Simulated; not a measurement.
# Calculated records

### Simulated STM of Ir(110)-(1x2)-F, shortbridge site

The cell holds 11 atoms: 10 Ir and 1 F. Cell: a = 7.680 Å, b = 2.715 Å, c = 23.925 Å, α = 90.0°, β = 90.0°, γ = 90.0°. Vacuum lies along c.

```
method                                                                : plane-wave DFT, PBE, built-in PAW; Tersoff-Hamann images (and 3 further levels or steps)
program                                                               : unnamed code
settings of one run                                                   : cutoff 600 eV, 8×22×1 k-mesh, Fermi-Dirac occupations, smearing width 0.05 eV, surface Ir(110)-(1x2)-F, shortbridge site, biases (-0.3, -1, -2, 0.3, 1, 2) V, heights (3.5) Å
cost                                                                  : 5 runs, 17 min in all on 4 threads of Arm Neoverse V2, shared host (the runs of this entry)
notes                                                                 : This run has no spin polarisation although its electron count is odd. The program’s warnings: xc potential rough in thin density. The in-plane cell was held at the value typed in, not relaxed. Spin-orbit coupling is left out, which matters for the bands of elements this heavy.
work function                                                         : 6.06 eV
filled states, sample bias -0.3 V, setpoint the mean density at 3.5 Å : corrugation 0.41 Å, highest over F
filled states, sample bias -1 V, setpoint the mean density at 3.5 Å   : corrugation 0.42 Å, highest over F
filled states, sample bias -2 V, setpoint the mean density at 3.5 Å   : corrugation 0.42 Å, highest over F
empty states, sample bias +0.3 V, setpoint the mean density at 3.5 Å  : corrugation 0.29 Å, highest over Ir
empty states, sample bias +1 V, setpoint the mean density at 3.5 Å    : corrugation 0.31 Å, highest over F
empty states, sample bias +2 V, setpoint the mean density at 3.5 Å    : corrugation 0.34 Å, highest over F
```

The bright spots lie over F in the filled states and over Ir or, by bias and height, over F in the empty states, with corrugations from 0.29 to 0.42 Å. Between 3 and 5 Å the density falls as exp(−2κz) with κ from 1.28 to 1.44 Å⁻¹, so the current drops by a factor of 13 to 18 per ångström.

[Logs are printed without paths, hosts, clocks, repeated set-up lines and the standing remarks that a program may print on its own settings, such as how far it seeks lower states.]

[Hosts, paths, dates, database ids (printed as entryN), source tags and the programs' standing remarks are cut or masked in the printed files.]
